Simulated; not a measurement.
# Phonon-limited resistivity of CuSiW in the AlB2 type, part 2 of 3

Aim: how strongly do electrons couple to phonons in CuSiW in the AlB2 type, and what resistivity does that give?

DFT PBEsol, scalar-relativistic, plane waves, PAW; PAW set soft_1.

So far. Step 5 (Lattice stability: q 2×2×2, k 4×4×6): Among the solved wavevectors the lowest mode, translations apart, is -56.4 cm⁻¹, imaginary. Step 6 (Phonons: q 3×3×3, k 6×6×9): Among the solved wavevectors the lowest mode, translations apart, is 49.1 cm⁻¹, so these are real on this k mesh. This mesh lacks the wavevector at which the coarser one was unstable. The relaxed cell has a = 4.103, c = 2.674 Å (conventional setting).

The structure was built from a prototype and need not be the compound's stable phase.

**7. Resistivity: q 3×3×3, k 6×6×9, scattering 12×12×12**

Phonons, couplings and the Boltzmann equation in one run.

File input.yaml:

```yaml
crystal:
  lattice:
    - [4.1033319662, 0.0, 0.0]
    - [-2.0516659831, 3.5535897229, 0.0]
    - [0.0, 0.0, 2.6735831561]
  atoms:
    - { symbol: W, position: [0.0, 0.0, 0.0] }
    - { symbol: Si, position: [0.3333333333, 0.6666666667, 0.5] }
    - { symbol: Cu, position: [0.6666666667, 0.3333333333, 0.5] }
kpoints:
  mp_grid: { grid: [6, 6, 9] }
hamiltonian:
  xc: pbesol
  pseudopotentials: { kind: paw, paw: { folder: soft_1 }, xc_functional: pbe }
scf:
  occupations: { method: methfessel_paxton, width: 0.2 }
output:
  eigenvalues: true
phonons:
  method: dfpt
  qmesh: [3, 3, 3]
  temperatures: { t_max: 1000, t_step: 50 }
  qpath:
    path:
      - [[0.0, 0.0, 0.0], [0.5, 0.0, 0.0], [0.33333333, 0.33333333, 0.0], [0.0, 0.0, 0.0], [0.0, 0.0, 0.5], [0.5, 0.0, 0.5], [0.33333333, 0.33333333, 0.5], [0.0, 0.0, 0.5]]
      - [[0.5, 0.0, 0.5], [0.5, 0.0, 0.0]]
      - [[0.33333333, 0.33333333, 0.5], [0.33333333, 0.33333333, 0.0]]
    npoints: 10
  electrical_resistivity:
    mesh: [12, 12, 12]
    temperatures: [20.0, 50.0, 77.0, 100.0, 150.0, 200.0, 300.0, 400.0, 600.0, 800.0]
  superconductivity: { mesh: [12, 12, 12] }
```

The run is started by

```sh
> dft run input.yaml --threads 4 --pin off --max-ram 12288MiB --backend cpu --events-out ev --progress --plain --runs-dir out
```

The job ended after 6.6 min (4 threads of Intel Xeon Platinum 8375C at 2.90GHz (Ice Lake), shared host; peak memory 5.7 GiB; 26 min of CPU time).

Numbers from this step:

- resistivity at 300 K: 32.85 μΩ cm, mean of the axes
- coupling constant λ: 0.533
- density of states at the Fermi level: 0.8489 states/eV a spin and cell
- log mean phonon energy ħω_log: 15.25 meV
- transport coupling constant λ_tr: 0.6351, 0.6351, 0.503 (xx, yy, zz)
- Drude plasma energy: 3.969, 3.969, 6.404 eV (xx, yy, zz)
- resistivity times mean free path: 14.61, 14.61, 6.258 × 10⁻¹⁶ Ω m² (xx, yy, zz)
- second-moment phonon energy ħω₂: 19.77 meV

The Eliashberg function α²F has structure finer than the step of the table below, so its rows give means over 1 meV, whole bins alone (the curve runs from 0.178 to 45.5 meV). Peaks (meV: height): α²F 11.6: 0.412, 14.1: 0.268, 19.8: 0.211, 22.3: 0.227, 25.1: 0.156, 31.6: 0.184, 43.7: 0.501; α²F tr 11.6: 0.45, 14.1: 0.284, 20.2: 0.244, 25.1: 0.158, 31.6: 0.219, 43.3: 0.614.

Eliashberg function α²F against phonon energy; means over each step:

```
phonon energy (meV)      α²F   α²F tr
                  1        0        0
                  2   1.3e-4   9.1e-6
                  3   6.9e-4   2.0e-4
                  4  0.00192   9.0e-4
                  5  0.00501  0.00381
                  6   0.0198   0.0229
                  7   0.0683   0.0970
                  8   0.0740    0.107
                  9    0.104    0.127
                 10    0.193    0.195
                 11    0.328    0.339
                 12    0.298    0.333
                 13    0.159    0.171
                 14    0.237    0.253
                 15    0.197    0.180
                 16    0.168    0.146
                 17    0.151    0.157
                 18   0.0890    0.115
                 19    0.144    0.187
                 20    0.195    0.228
                 21    0.155    0.185
                 22    0.203    0.216
                 23    0.148    0.155
                 24   0.0798   0.0876
                 25    0.132    0.137
                 26   0.0999    0.116
                 27    0.102    0.114
                 28   0.0967    0.101
                 29   0.0711   0.0794
                 30   0.0826   0.0946
                 31    0.119    0.137
                 32   0.0938    0.110
                 33  0.00735   0.0106
                 34   3.0e-4   4.7e-4
                 35        0        0
                 36        0        0
                 37        0        0
                 38        0        0
                 39        0        0
                 40        0        0
                 41        0        0
                 42  0.00522  0.00955
                 43    0.231    0.312
                 44    0.354    0.394
```

Resistivity, by row:

```
T (K)  ρ_xx (μΩ cm)     ρ_yy     ρ_zz  ρ by Ziman's lowest order, mean  ρ by relaxation times, mean  within 2 % of the coarser mesh
   20       0.07617  0.07617  0.02193                           0.1615                      0.06427                              no
   50          2.42     2.42     0.74                            2.583                        1.955                              no
   77         6.385    6.385    1.978                            5.938                        5.119                              no
  100         10.16    10.16    3.189                            9.025                         8.13                              no
  150         18.51    18.51    5.909                            15.84                         14.8                              no
  200         26.67    26.67    8.586                            22.55                        21.32                              no
  300         42.38    42.38    13.78                            35.62                        33.92                              no
  400         57.62    57.62     18.9                             48.4                        46.17                              no
  600         87.32    87.32    29.22                            73.53                        70.18                              no
  800         116.3    116.3     39.9                            98.36                        93.84                              no
```

By its own test the run is not converged in the mesh. λ = 0.533 and 32.9 μΩ cm at 300 K. The run's own test puts 58 % between its two finest meshes on the component of the resistivity at 300 K that moves most, so it is not converged. By the run's own test λ moves by 9 % between its two finest scattering meshes. A coarser mesh gave an imaginary mode at a wavevector that this mesh lacks.

**8. Electron–phonon run: scattering mesh 18×18×20**

The next rung changes the scattering mesh, which samples the Fermi surface.

Changes to input.yaml since step 7:

```diff
@@ -29,4 +29,4 @@
   electrical_resistivity:
-    mesh: [12, 12, 12]
+    mesh: [18, 18, 20]
     temperatures: [20.0, 50.0, 77.0, 100.0, 150.0, 200.0, 300.0, 400.0, 600.0, 800.0]
-  superconductivity: { mesh: [12, 12, 12] }
+  superconductivity: { mesh: [18, 18, 20] }
```

Elapsed: 7.9 min, on 4 threads; peak memory 5.7 GiB.

Numbers from this step:

| Property | Result |
| --- | --- |
| resistivity at 300 K | 31.52 μΩ cm, mean of the axes |
| coupling constant λ | 0.5126 |
| density of states at the Fermi level | 0.832 states/eV a spin and cell |
| log mean phonon energy ħω_log | 15.46 meV |
| transport coupling constant λ_tr | 0.6085, 0.6085, 0.4944 (xx, yy, zz) |
| Drude plasma energy | 4.001, 4.001, 6.368 eV (xx, yy, zz) |
| resistivity times mean free path | 14.47, 14.47, 6.384 × 10⁻¹⁶ Ω m² (xx, yy, zz) |
| second-moment phonon energy ħω₂ | 19.97 meV |

Some points of the scattering mesh along the symmetry lines, up to three branches each (those of largest λ), at most 39 rows; the frequencies are those of the scattering step, which can differ from the solved and plainly interpolated ones; single rows converge slowly. Mode couplings:

```
    q1      q2   q3  branch  ħω (meV)     λ_q  half width (meV)
0.0556  0.0556    0       1      2.56   0.142           0.00244
0.0556  0.0556    0       7     25.45  0.0489            0.0828
0.0556  0.0556    0       9      44.6  0.0478             0.249
     0       0  0.5       1     17.32  0.0898            0.0704
     0       0  0.5       2     17.32  0.0898            0.0704
     0       0  0.5       6     25.16    0.11             0.182
     0       0  0.5       1     17.32  0.0898            0.0704
     0       0  0.5       2     17.32  0.0898            0.0704
     0       0  0.5       6     25.16    0.11             0.182
   0.5       0    0       1      6.59   0.635             0.072
   0.5       0    0       3     14.62   0.398             0.222
   0.5       0    0       8     44.12  0.0905             0.461
0.3333  0.3333    0       1     10.63    0.32            0.0945
0.3333  0.3333    0       3     12.84   0.191            0.0821
0.3333  0.3333    0       5     18.36  0.0886             0.078
```

By its own test the run is not converged in the mesh. λ = 0.513 and 31.5 μΩ cm at 300 K, against 0.533 and 32.9 in the run with q 3×3×3, k 6×6×9, scattering 12×12×12 (-3.8 % and -4.0 %). The run's own test puts 15 % between its two finest meshes on the component of the resistivity at 300 K that moves most, more than that change. A coarser mesh gave an imaginary mode at a wavevector that this mesh lacks.

**9. Electron–phonon run: q 3×3×4, k 9×9×12, scattering 12×12×16**

The next rung changes the q mesh, which sets the reach of the force constants and couplings; the k mesh of the density and its response; the scattering mesh, which samples the Fermi surface.

Changes to input.yaml since step 8:

```diff
@@ -10,3 +10,3 @@
 kpoints:
-  mp_grid: { grid: [6, 6, 9] }
+  mp_grid: { grid: [9, 9, 12] }
 hamiltonian:
@@ -20,3 +20,3 @@
   method: dfpt
-  qmesh: [3, 3, 3]
+  qmesh: [3, 3, 4]
   temperatures: { t_max: 1000, t_step: 50 }
@@ -29,4 +29,4 @@
   electrical_resistivity:
-    mesh: [18, 18, 20]
+    mesh: [12, 12, 16]
     temperatures: [20.0, 50.0, 77.0, 100.0, 150.0, 200.0, 300.0, 400.0, 600.0, 800.0]
-  superconductivity: { mesh: [18, 18, 20] }
+  superconductivity: { mesh: [12, 12, 16] }
```

Elapsed: 11 min, on 4 threads; peak memory 6 GiB; 45 min of CPU time.

This step gave:

| Item | Value |
| --- | --- |
| zero point energy | 0.1115 eV/cell |
| highest frequency, solved or plainly interpolated | 369.7 cm⁻¹ |
| Debye temperature (second moment) | 411 K |
| resistivity at 300 K | 31.94 μΩ cm, mean of the axes |
| coupling constant λ | 0.5278 |
| density of states at the Fermi level | 0.8473 states/eV a spin and cell |
| log mean phonon energy ħω_log | 15.09 meV |
| transport coupling constant λ_tr | 0.6288, 0.6288, 0.5025 (xx, yy, zz) |
| Drude plasma energy | 4.002, 4.002, 6.374 eV (xx, yy, zz) |
| resistivity times mean free path | 14.35, 14.35, 6.364 × 10⁻¹⁶ Ω m² (xx, yy, zz) |
| second-moment phonon energy ħω₂ | 19.66 meV |

Solved on the 3×3×4 mesh alone; all other wavevectors are interpolated. Phonon branches along the path, in cm⁻¹:

```
    point  branch 1  branch 2  branch 3  branch 4  branch 5  branch 6  branch 7  branch 8  branch 9
        Γ         0         0         0       142       157       206       206       362       362
  halfway        38        64       101       141       158       193       198       359       362
        M        61        87       115       140       159       178       207       356       360
  halfway        69        91       111       139       158       159       225       347       367
        K        79        96       104       137       148       156       236       342       370
  halfway        45        71       107       141       158       182       206       354       364
        Γ         0         0         0       142       157       206       206       362       362
  halfway        92        92       130       168       195       195       220       349       349
        A       140       140       142       183       183       205       267       351       351
  halfway       120       142       164       165       179       221       257       352       357
        L        83       140       162       173       182       226       252       353       362
  halfway        87       129       157       183       185       221       251       353       363
        H        91       117       155       184       202       209       251       352       364
  halfway       118       136       160       170       180       222       256       352       358
        A       140       140       142       183       183       205       267       351       351
jump to L        83       140       162       173       182       226       252       353       362
  halfway        98        99       150       161       172       200       226       352       358
        M        61        87       115       140       159       178       207       356       360
jump to H        91       117       155       184       202       209       251       352       364
  halfway        90       110       150       164       168       203       231       346       364
        K        79        96       104       137       148       156       236       342       370
```

By its own test the run is not converged in the mesh. λ = 0.528 and 31.9 μΩ cm at 300 K, against 0.533 and 32.9 in the run with q 3×3×3, k 6×6×9, scattering 12×12×12 (-1.0 % and -2.8 %). The run's own test puts 17 % between its two finest meshes on the component of the resistivity at 300 K that moves most, more than that change. By the run's own test λ moves by 10 % between its two finest scattering meshes. A coarser mesh gave an imaginary mode at a wavevector that this mesh lacks.

**10. The ladder**

Times are for 4 threads of Intel Xeon Platinum 8375C at 2.90GHz (Ice Lake), shared host. Results by setting:

```
no.                                     run  resistivity at 300 K (μΩ cm, mean of the axes)  coupling constant λ  log mean phonon energy ħω_log (meV)     time  memory (GiB)
  1   q 3×3×3, k 6×6×9, scattering 12×12×12                                           32.85                0.533                                15.25  6.6 min           5.7
  2   q 3×3×3, k 6×6×9, scattering 18×18×20                                           31.52               0.5126                                15.46  7.9 min           5.7
  3  q 3×3×4, k 9×9×12, scattering 12×12×16                                           31.94               0.5278                                15.09   11 min           6.0
```

(Continued in part 3 of 3.)

[Logs are printed without paths, hosts, clocks, repeated set-up lines and the standing remarks that a program may print on its own settings, such as how far it seeks lower states.]

[Hosts, paths, dates, database ids (printed as entryN), source tags and the programs' standing remarks are cut or masked in the printed files.]
